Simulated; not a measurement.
**Simulated STM of Fe(321)**

What would an STM show on Fe(321) at several biases?

Method: plane-wave DFT, PBE-D3(BJ), built-in PAW, in the first sound run; inputs show where later runs differ.

## Step 1: The starting structure

The cell holds 11 atoms: 11 Fe. Cell: a = 2.485 Å, b = 6.255 Å, c = 24.670 Å, α = 90.0°, β = 90.0°, γ = 97.6°. Vacuum lies along c.

## Step 2: Relaxation

The structure is relaxed first, because levels and dipoles at a surface follow the positions of the outer atoms.

The input, input.yaml:

```yaml
crystal:
  lattice:
    - [2.48549291, 0.0, 0.0]
    - [-0.82849764, 6.1999086, 0.0]
    - [0.0, 0.0, 24.6703976429]
  atoms:
    - { symbol: Fe, position: [0.64285714, 0.92857143, 0.3445424805], spin: 2.5 }
    - { symbol: Fe, position: [0.85714286, 0.57142857, 0.3756339844], spin: 2.5 }
    - { symbol: Fe, position: [0.07142857, 0.21428571, 0.4067254883], spin: 2.5 }
    - { symbol: Fe, position: [0.28571429, 0.85714286, 0.4378169922], spin: 2.5 }
    - { symbol: Fe, position: [0.5, 0.5, 0.4689084961], spin: 2.5 }
    - { symbol: Fe, position: [0.71428571, 0.14285714, 0.5], spin: 2.5 }
    - { symbol: Fe, position: [0.92857143, 0.78571429, 0.5310915039], spin: 2.5 }
    - { symbol: Fe, position: [0.14285714, 0.42857143, 0.5621830078], spin: 2.5 }
    - { symbol: Fe, position: [0.35714286, 0.07142857, 0.5932745117], spin: 2.5 }
    - { symbol: Fe, position: [0.57142857, 0.71428571, 0.6243660156], spin: 2.5 }
    - { symbol: Fe, position: [0.78571429, 0.35714286, 0.6554575195], spin: 2.5 }
magnetization:
  spin_polarized: true
kpoints:
  mp_grid: { grid: [11, 5, 1] }
hamiltonian:
  xc: pbe
  dispersion: d3bj
scf:
  occupations: { method: fermi_dirac, width: 0.1 }
  convergence: { dr2_threshold: 1.0e-08 }
efield:
  axis: 3
  dipole_correction: true
  ramp_position: 0.97
  ramp_width: 0.06
relax:
  f_tol: 0.015
  max_steps: 90
  constraints: [{ sites: [0, 1, 2] }]
output:
  write_potential: true
  write_density: true
  volumetric_format: npy
```

Run with:

```bash
$ dft run input.yaml --threads 4 --pin off --max-ram 6144MiB --backend cpu --events-out ev --progress --plain --runs-dir out
```

Numbers of over 12 decimals in the logs are rounded to 6 here.

Output:

```text
Engine: dft, aarch64-unknown-linux-gnu
Pseudopotentials: kind: paw
Pseudopotential: Fe, paw, valence charge 16, recommended cutoff 420 eV (normal), Fe.paw
Functional definition: PBE
  parameter kappa = 0.804
  parameter beta = 0.066725
  exchange = pbe_x(kappa = kappa, mu = beta*pi^2/3)
  correlation = pbe_c(beta = beta)
Crystal: 11 atoms, lattice volume = 380.167 Å³
Basis set: ecut = 420 eV, 7441 PW (Γ), exchange–correlation on 36×90×360 points (8 copies of the dense FFT grid, shifted against one another)
Bands: 123, of which v1, the nominal top of the filled ones, is band 88 counted from 1 (87 counted from 0)
Symmetry: 1 space group operations
k-points: 28 of 55 (time reversal used)
Non-local potential: Fe, projectors of the file, l = 0: 3, l = 1: 2, l = 2: 3, l = 3: 1
PAW form: soft (Blöchl's): semilocal exchange-correlation on the pseudo side does not see the compensation charge
PAW one-centre angular grid: Fe, 590 points (default); XC on 64 Gauss nodes
Initial density: superposition of atomic densities (neutral atoms: chi_scale 0, normalization atom)
Starting moments: Σ|m| = 27.5 μB on 11 of 11 sites
Initial wavefunctions: pseudopotential atomic-orbital guess
Functional: x = pbe(κ = 0.804, μ = 0.219515), c = pbe(β = 0.066725)
SCF iter   1: F=—  HF=-49281.085263 eV  |F-HF|=—  |Δ(HF+E_count)|=         —  Δρ=4.34e-2 (↑1.58e-2 ↓4.34e-2)  dr2=2.79e1  dr2_m=1.60e0  M=26.866 μB ∫|m|=27.191 μB  β_m=1.00  ethr=3.10e-3  p=0.000 e·Å  D=1.14e-13 V/Å  ΔV_dip=-0.00 eV  dr2_dipole=2.86e-9  V_vac-E_F(+/−)=7.49/7.49 eV  ⟨swp⟩=9.4  Hψ=34642  notcnv=0  defer=365
Mixer restart at iter 1: flushing history
efield: sawtooth ramp at fractional position 0.9700 (set: `efield.ramp_position`, or a place that a band, a saddle search or an elastic batch's reference lends), width 0.0600; the density the first Hamiltonian is built on has a dipole p = 0.000 e·Å; the dipole correction subtracts the counter field D = 1.14e-13 V/Å, which shifts the + side's vacuum level by -0.00 eV against the − side's; the planar-averaged density in the ramp window peaks in size at 4.0e-6 e/Å³
preconditioner: auto → LDOS  [metal: Δε(μ)=0.010 eV  Ē_g=6.493 eV  σ=0.100 eV  W_gap=0.03  n_scr=74 (ndim 8)  ℏωp=17.9 eV  f_vac=0.581  D(μ)=13.81/eV (n_scr^D=90)]
spin=Collinear: LDOS preconditioning applied to the charge; magnetization (m = ρ↑ − ρ↓) channel mixes plain (no charge-response kernel on spin).
SCF iter   2: F=—  HF=-49277.398322 eV  |F-HF|=—  |Δ(HF+E_count)|=    3.69e0  Δρ=1.33e-2 (↑1.33e-2 ↓9.94e-3)  dr2=4.01e0  dr2_m=2.32e-1  M=27.062 μB ∫|m|=27.951 μB  β_m=0.34  ethr=3.10e-3  p=0.000 e·Å  D=1.62e-4 V/Å  ΔV_dip=-0.00 eV  dr2_dipole=1.92e-5  V_vac-E_F(+/−)=6.02/6.02 eV  ⟨swp⟩=2.8  Hψ=12623  notcnv=0  defer=573
density mixer auto → msr1: a metal under ldos (density of states about μ 2.82 of a free-electron gas's, 74 screened modes)
SCF iter   3: F=—  HF=-49280.237518 eV  |F-HF|=—  |Δ(HF+E_count)|=    2.84e0  Δρ=6.53e-3 (↑6.53e-3 ↓4.21e-3)  dr2=4.29e-1  dr2_m=5.01e-2  M=27.072 μB ∫|m|=28.160 μB  β_m=0.45  ethr=2.28e-3  p=0.000 e·Å  D=1.17e-4 V/Å  ΔV_dip=-0.00 eV  dr2_dipole=9.68e-6  V_vac-E_F(+/−)=5.13/5.13 eV  ⟨swp⟩=2.5  Hψ=9626  notcnv=0  defer=608
SCF iter   4: F=—  HF=-49282.375403 eV  |F-HF|=—  |Δ(HF+E_count)|=    2.14e0  Δρ=4.59e-3 (↑4.59e-3 ↓2.66e-3)  dr2=6.91e-2  dr2_m=3.55e-2  M=27.344 μB ∫|m|=28.548 μB  β_m=0.72  ethr=2.44e-4  p=0.000 e·Å  D=2.25e-5 V/Å  ΔV_dip=-0.00 eV  dr2_dipole=5.30e-7  V_vac-E_F(+/−)=4.51/4.51 eV  ⟨swp⟩=3.2  Hψ=13872  notcnv=0  defer=610
SCF iter   5: F=—  HF=-49283.009608 eV  |F-HF|=—  |Δ(HF+E_count)|=         —  Δρ=7.54e-3 (↑7.54e-3 ↓4.67e-3)  dr2=1.15e-1  dr2_m=1.20e-1  M=28.281 μB ∫|m|=29.503 μB  β_m=0.72  ethr=3.92e-5  p=0.000 e·Å  D=1.64e-5 V/Å  ΔV_dip=-0.00 eV  dr2_dipole=4.37e-7  V_vac-E_F(+/−)=4.33/4.33 eV  ⟨swp⟩=2.4  Hψ=13635  notcnv=0  defer=604
SCF iter   6: F=—  HF=-49282.992129 eV  |F-HF|=—  |Δ(HF+E_count)|=   1.75e-2  Δρ=1.79e-3 (↑1.70e-3 ↓1.79e-3)  dr2=2.73e-2  dr2_m=4.48e-3  M=28.250 μB ∫|m|=29.518 μB  β_m=0.72  ethr=3.92e-5  p=-0.000 e·Å  D=-1.67e-5 V/Å  ΔV_dip=0.00 eV  dr2_dipole=1.16e-7  V_vac-E_F(+/−)=4.22/4.22 eV  ⟨swp⟩=2.7  Hψ=13430  notcnv=0  defer=607
SCF iter   7: F=—  HF=-49283.003420 eV  |F-HF|=—  |Δ(HF+E_count)|=   1.13e-2  Δρ=2.00e-3 (↑2.00e-3 ↓8.67e-4)  dr2=1.34e-2  dr2_m=4.40e-3  M=28.293 μB ∫|m|=29.567 μB  β_m=0.62  ethr=1.55e-5  p=-0.000 e·Å  D=-2.79e-6 V/Å  ΔV_dip=0.00 eV  dr2_dipole=1.06e-6  V_vac-E_F(+/−)=4.23/4.23 eV  ⟨swp⟩=2.2  Hψ=13360  notcnv=0  defer=610
SCF iter   8: F=—  HF=-49282.998525 eV  |F-HF|=—  |Δ(HF+E_count)|=   4.90e-3  Δρ=4.18e-4 (↑4.18e-4 ↓3.81e-4)  dr2=5.98e-4  dr2_m=4.47e-4  M=28.297 μB ∫|m|=29.575 μB  β_m=0.68  ethr=7.60e-6  p=0.000 e·Å  D=6.14e-6 V/Å  ΔV_dip=-0.00 eV  dr2_dipole=7.97e-8  V_vac-E_F(+/−)=4.22/4.22 eV  ⟨swp⟩=2.6  Hψ=12570  notcnv=0  defer=613
SCF iter   9: F=—  HF=-49282.998669 eV  |F-HF|=—  |Δ(HF+E_count)|=   1.44e-4  Δρ=1.43e-4 (↑1.43e-4 ↓1.16e-4)  dr2=1.41e-4  dr2_m=2.41e-5  M=28.314 μB ∫|m|=29.592 μB  β_m=0.69  ethr=3.40e-7  p=-0.000 e·Å  D=-5.67e-6 V/Å  ΔV_dip=0.00 eV  dr2_dipole=5.77e-8  V_vac-E_F(+/−)=4.24/4.24 eV  ⟨swp⟩=3.4  Hψ=14071  notcnv=0  defer=612
SCF iter  10: F=—  HF=-49282.998678 eV  |F-HF|=—  |Δ(HF+E_count)|=   8.83e-6  Δρ=4.38e-5 (↑3.77e-5 ↓4.38e-5)  dr2=1.19e-5  dr2_m=3.25e-6  M=28.317 μB ∫|m|=29.595 μB  β_m=0.75  ethr=7.99e-8  p=0.000 e·Å  D=2.40e-6 V/Å  ΔV_dip=-0.00 eV  dr2_dipole=7.29e-8  V_vac-E_F(+/−)=4.24/4.24 eV  ⟨swp⟩=2.1  Hψ=9734  notcnv=0  defer=613
SCF iter  11: F=—  HF=-49282.998679 eV  |F-HF|=—  |Δ(HF+E_count)|=   1.68e-6  Δρ=4.26e-5 (↑4.26e-5 ↓1.77e-5)  dr2=7.62e-6  dr2_m=1.78e-6  M=28.319 μB ∫|m|=29.597 μB  β_m=0.68  ethr=6.76e-9  p=-0.000 e·Å  D=-3.92e-6 V/Å  ΔV_dip=0.00 eV  dr2_dipole=1.20e-7  V_vac-E_F(+/−)=4.24/4.24 eV  ⟨swp⟩=3.5  Hψ=14476  notcnv=0  defer=613
SCF iter  12: F=—  HF=-49282.998679 eV  |F-HF|=—  |Δ(HF+E_count)|=   3.97e-7  Δρ=3.15e-5 (↑3.15e-5 ↓7.87e-6)  dr2=3.20e-6  dr2_m=8.65e-7  M=28.319 μB ∫|m|=29.597 μB  β_m=0.59  ethr=4.33e-9  p=0.000 e·Å  D=7.75e-7 V/Å  ΔV_dip=-0.00 eV  dr2_dipole=1.87e-8  V_vac-E_F(+/−)=4.24/4.24 eV  ⟨swp⟩=2.0  Hψ=9270  notcnv=0  defer=613
SCF iter  13: F=—  HF=-49282.998678 eV  |F-HF|=—  |Δ(HF+E_count)|=   6.78e-7  Δρ=7.10e-6 (↑7.10e-6 ↓3.72e-6)  dr2=1.46e-7  dr2_m=6.88e-8  M=28.319 μB ∫|m|=29.597 μB  β_m=0.68  ethr=1.82e-9  p=-0.000 e·Å  D=-4.46e-7 V/Å  ΔV_dip=0.00 eV  dr2_dipole=1.17e-9  V_vac-E_F(+/−)=4.24/4.24 eV  ⟨swp⟩=2.1  Hψ=9820  notcnv=0  defer=613
[...]
SCF iter   7: F=—  HF=-49283.133663 eV  |F-HF|=—  |Δ(HF+E_count)|=   1.04e-7  Δρ=2.45e-6 (↑2.45e-6 ↓1.23e-6)  dr2=4.24e-8  dr2_m=6.88e-9  M=27.432 μB ∫|m|=28.591 μB  β_m=0.60  ethr=4.79e-11  p=-0.007 e·Å  D=-3.10e-3 V/Å  ΔV_dip=0.08 eV  dr2_dipole=2.75e-9  V_vac-E_F(+/−)=4.32/4.24 eV  ⟨swp⟩=2.5  Hψ=12045  notcnv=0  defer=627
SCF iter   8: F=—  HF=-49283.133663 eV  |F-HF|=—  |Δ(HF+E_count)|=   2.83e-9  Δρ=8.99e-7 (↑8.99e-7 ↓4.50e-7)  dr2=2.71e-9  dr2_m=9.26e-10  M=27.432 μB ∫|m|=28.591 μB  β_m=0.59  ethr=2.41e-11  p=-0.007 e·Å  D=-3.10e-3 V/Å  ΔV_dip=0.08 eV  dr2_dipole=2.48e-11  V_vac-E_F(+/−)=4.32/4.24 eV  ⟨swp⟩=2.2  Hψ=10078  notcnv=0  defer=627
SCF iter   9: F=—  HF=-49283.133663 eV  |F-HF|=—  |Δ(HF+E_count)|=   2.57e-9  Δρ=8.89e-7 (↑3.84e-7 ↓8.89e-7)  dr2=1.54e-8  dr2_m=5.02e-10  M=27.432 μB ∫|m|=28.591 μB  β_m=0.57  ethr=1.54e-12  p=-0.007 e·Å  D=-3.10e-3 V/Å  ΔV_dip=0.08 eV  dr2_dipole=9.76e-10  V_vac-E_F(+/−)=4.32/4.24 eV  ⟨swp⟩=3.2  Hψ=14693  notcnv=0  defer=626
SCF iter  10: F=-49283.133663 eV  HF=-49283.133663 eV  |F-HF|=3.32e-9  |Δ(HF+E_count)|=   1.41e-9  Δρ=4.55e-7 (↑2.51e-7 ↓4.55e-7)  dr2=3.69e-9  dr2_m=1.34e-10  M=27.432 μB ∫|m|=28.591 μB  ethr=1.54e-12  p=-0.007 e·Å  D=-3.10e-3 V/Å  ΔV_dip=0.08 eV  dr2_dipole=3.50e-10  V_vac-E_F(+/−)=4.32/4.24 eV  ⟨swp⟩=6.0  Hψ=34942  notcnv=0
WARN: dispersion: an atom stands within reach of a switch of its C6 between two reference coordination numbers of its element: through that C6 alone, e_disp changes by 0.025 eV or more while the distances to its neighbours run over a stretch of 0.05 Å that contains this geometry (sites counted from 0 in the run's list of atoms or, in a supercell that it derives, in that cell's: here a list of 11) — site 0 (Fe): coordination number 5.622 (about 5.22 to 6.02 with every neighbour 0.05 Å farther or nearer), switch near 5.393 between the references 9.138 (weight 1.00) and 1.648 (weight 0.00), e_disp changing by some 0.14 eV. [rest of the remark cut]
SCF 5 converged in 10 iterations: F = -49283.133663 eV  dr2 = 3.69e-9
relax step   5: F+E_penalty+E_count = -49283.13366294 eV  Δ(F+E_penalty+E_count) = -7.227e-5 eV  max|allowed force component| = 5.499e-3 eV/Å  Δτ_max = 0.0055 Å  (10 SCF iters, accepted)
NSCF: frozen V_eff on 28 k-points
the band table was solved once a step of the walk had ended and its energy, with any forces and stress, was formed, with the checks that follow a solve (37270 applications of the Hamiltonian). They found nothing against the state; the energy, forces and stress were not computed again (output.eigenvalues in the input reference)
WARN: The output density's exchange-correlation potential varies sharply where the density is thin. Do not read a vacuum level from v_tot or v_xc, or from such a field of the output density. On a cell that repeats whose density bears no net charge and no dipole along the vacuum's axis use v_es (v_loc + v_h of the components); under efield.dipole_correction with no amplitude use v_es + v_field, which holds any externa [...]
dispersion: the relaxed geometry stands within reach of a switch of an atom's C6, across which e_disp changes (each atom's share, over what another start of this relaxation can change, counted as every distance, on this fixed cell: site 0 (Fe), some 0.13 eV, crossed with farther neighbours; site 9 (Fe), some 0.18 eV, crossed with farther neighbours; site 10 (Fe), some 0.14 eV, crossed with farther neighbours; some 0.45 eV in sum): a start on the other side of the switch can end at another minimum, lower or higher, and the walk did not compare the two: the deck asks for no search across the switch (relax.adjacent_minimum is not search) (hamiltonian.dispersion, Limitations)
SCF converged after 10 iterations
Magnetization: 27.4322 μB (101.7161 up, 74.2839 down)
Absolute magnetization: 28.5917 μB (∫|ρ↑−ρ↓|, with the PAW one-centre terms)
Spin contamination: 0.4814 ħ² per cell (⟨S²⟩ above its minimum at these occupations)
Per-site moments (μB) at R_I (Å): [(2.782266, 0.996692), (2.643754, 0.990142), (2.447330, 0.997274), (2.366315, 0.996692), (2.268659, 0.990142), (2.316140, 0.997274), (2.289409, 0.994913), (2.304893, 0.961580), (2.445724, 1.006557), (2.651040, 0.994913), (2.680478, 0.961580)]
Free energy (F): -49283.133663 eV
Harris-Foulkes:  -49283.133663 eV  (|F-HF|=3.32e-9)
Internal energy: -49282.714483 eV  (E = F + TS)
E sigma→0 (E₀):  -49282.924073 eV
Entropy (-TS):   -0.419180 eV (-38.107 meV/atom)
Fermi energy:    3.334326 eV
Dipole field:    D = -0.003078 V/Å  (p = -0.006466 e·Å, saw-weighted, corrected)
Work function:   Φ+ = 4.3166 eV   Φ− = 4.2407 eV
Levels:          The Fermi level and band energies are counted from a zero that moves with the ramp; work functions are not
--- Per-component energies (eV) ---
  E_band       = -4989.500526
  E_kinetic    = 3840.860834
  E_local      = -358082.934001  (includes V_loc(G=0)·N_el)
  E_nonlocal   = 2429.801740
  E_hartree    = 175896.513535
  E_xc         = -1285.235737
  E_vxc        = -1654.029419  (∫ρ·V_xc dr)
  E_paw        = -15046.578656  (= ΣΔE_a)
  E_vpaw       = -3316.163924  (= ΣTr[D̂ρ^β])
  E_aug_tail   = 0.009040  (compensation charges beyond the density's cutoff)
  E_efield     = 0.000010  (sawtooth field / dipole correction)
  E_vefield    = -0.054838  (∫n·V_field dr)
  E_ewald      = 142967.623867
  E_disp       = -2.775115  (pairwise vdW)
  E_smearing   = -0.419180  (= −TS)
  E_closure    = -0.000000  (closes the sum)
  Σ components = -49283.133663   (vs F -49283.133663, Δ=0.00e0)
--- Forces (eV/Å), atoms counted from 1 ---
  atom   1  Fe    -0.14511738     0.01708050     0.58331696
  atom   2  Fe    -0.00368880     0.00708332    -0.14725874
  atom   3  Fe     0.14698689    -0.02287700    -0.43858316
  atom   4  Fe     0.00002772    -0.00172530     0.00206256
  atom   5  Fe     0.00099534    -0.00036439     0.00147231
  atom   6  Fe    -0.00066006    -0.00068771     0.00187115
  atom   7  Fe    -0.00231461    -0.00225393    -0.00008100
  atom   8  Fe     0.00054171     0.00175616    -0.00193640
  atom   9  Fe     0.00004289    -0.00186504    -0.00549936
  atom  10  Fe    -0.00051543     0.00232559    -0.00043839
  atom  11  Fe     0.00370268     0.00152757     0.00505168
  max |Σ_I F_I| component: 2.24e-5 eV/Å
--- Band table (eV; the first three rows and the last of 56) ---
  k-point 0 ↑: bands = [... 84 lower, 2.0372, 2.0445, 2.1022, 2.1198, 2.1766, 2.2076, 2.2203, 2.2379, ... 31 higher]
  k-point 1 ↑: bands = [... 84 lower, 2.0362, 2.0652, 2.1396, 2.1463, 2.1751, 2.1880, 2.2146, 2.2403, ... 31 higher]
  k-point 2 ↑: bands = [... 84 lower, 2.0428, 2.0769, 2.1260, 2.1556, 2.1755, 2.1911, 2.2159, 2.2305, ... 31 higher]
  k-point 27 ↓: bands = [... 84 lower, 4.8264, 4.8715, 4.9619, 5.0182, 5.0625, 5.1463, 5.2525, 5.3317, ... 31 higher]
--- Relaxed structure (5 steps of the walk, 5 accepted, 0 SCFs on fresh bases) ---
  F+E_penalty+E_count = -49283.13366294 eV   max|allowed force component| = 5.499e-3 eV/Å
  atoms:
    - { symbol: Fe, position: [0.64285714, 0.92857143, 0.344542] }
    - { symbol: Fe, position: [0.857143, 0.57142857, 0.3756339844] }
    - { symbol: Fe, position: [0.07142857, 0.21428571, 0.406725] }
    - { symbol: Fe, position: [0.288076, 0.858226, 0.434905] }
    - { symbol: Fe, position: [0.503381, 0.500618, 0.465320] }
    - { symbol: Fe, position: [0.707384, 0.141328, 0.496702] }
    - { symbol: Fe, position: [0.921946, 0.785389, 0.526740] }
    - { symbol: Fe, position: [0.144445, 0.427826, 0.555773] }
    - { symbol: Fe, position: [0.330457, 0.067305, 0.588054] }
    - { symbol: Fe, position: [0.574591, 0.713295, 0.617121] }
    - { symbol: Fe, position: [0.817500, 0.355301, 0.643327] }
```

The job ended after 21 min (4 threads of Arm Neoverse N1, shared host; peak memory 2.4 GiB; 81 min of CPU time).

Step by step:

| step | energy less that of the first step (eV) | largest force component (eV/Å) |
| --- | --- | --- |
| 1 | 0.0000 | 0.7072 |
| 2 | -0.0912 | 0.4241 |
| 3 | -0.1322 | 0.1638 |
| 4 | -0.1349 | 0.0152 |
| 5 | -0.1350 | 0.0055 |

The atoms that moved most (Å):

| atom | dx | dy | dz | length |
| --- | --- | --- | --- | --- |
| Fe11 | 0.081 | -0.011 | -0.299 | 0.310 |
| Fe10 | 0.009 | -0.006 | -0.179 | 0.179 |
| Fe8 | 0.005 | -0.005 | -0.158 | 0.158 |
| Fe9 | -0.063 | -0.026 | -0.129 | 0.146 |
| Fe7 | -0.016 | -0.002 | -0.107 | 0.109 |
| Fe5 | 0.008 | 0.004 | -0.089 | 0.089 |
| Fe6 | -0.016 | -0.009 | -0.081 | 0.083 |
| Fe4 | 0.005 | 0.007 | -0.072 | 0.072 |

Numbers from this step:

| Item | Value |
| --- | --- |
| energy at zero smearing | -49282.9241 eV |
| total moment | 27.43 μB |
| work function, upper face | 4.317 eV |
| work function, lower face | 4.241 eV |
| dipole along the normal | -0.006466 e·Å |
| step between the vacuum levels | 0.07593 eV |

Site moment by atom:

| atom | site moment (μB) |
| --- | --- |
| Fe1 | 2.78 |
| Fe2 | 2.64 |
| Fe3 | 2.45 |
| Fe4 | 2.37 |
| Fe5 | 2.27 |
| Fe6 | 2.32 |
| Fe7 | 2.29 |
| Fe8 | 2.30 |
| Fe9 | 2.45 |
| Fe10 | 2.65 |
| Fe11 | 2.68 |

The relaxation took 5 steps and lowered the energy by 0.13 eV; the largest force on the free atoms ends at 0.0055 eV/Å.

The work function of the upper face is 4.32 eV.

(Continued in part 2 of 3.)

[Logs are printed without paths, hosts, clocks, repeated set-up lines and the standing remarks that a program may print on its own settings, such as how far it seeks lower states.]

[Hosts, paths, dates, database ids (printed as entryN), source tags and the programs' standing remarks are cut or masked in the printed files.]
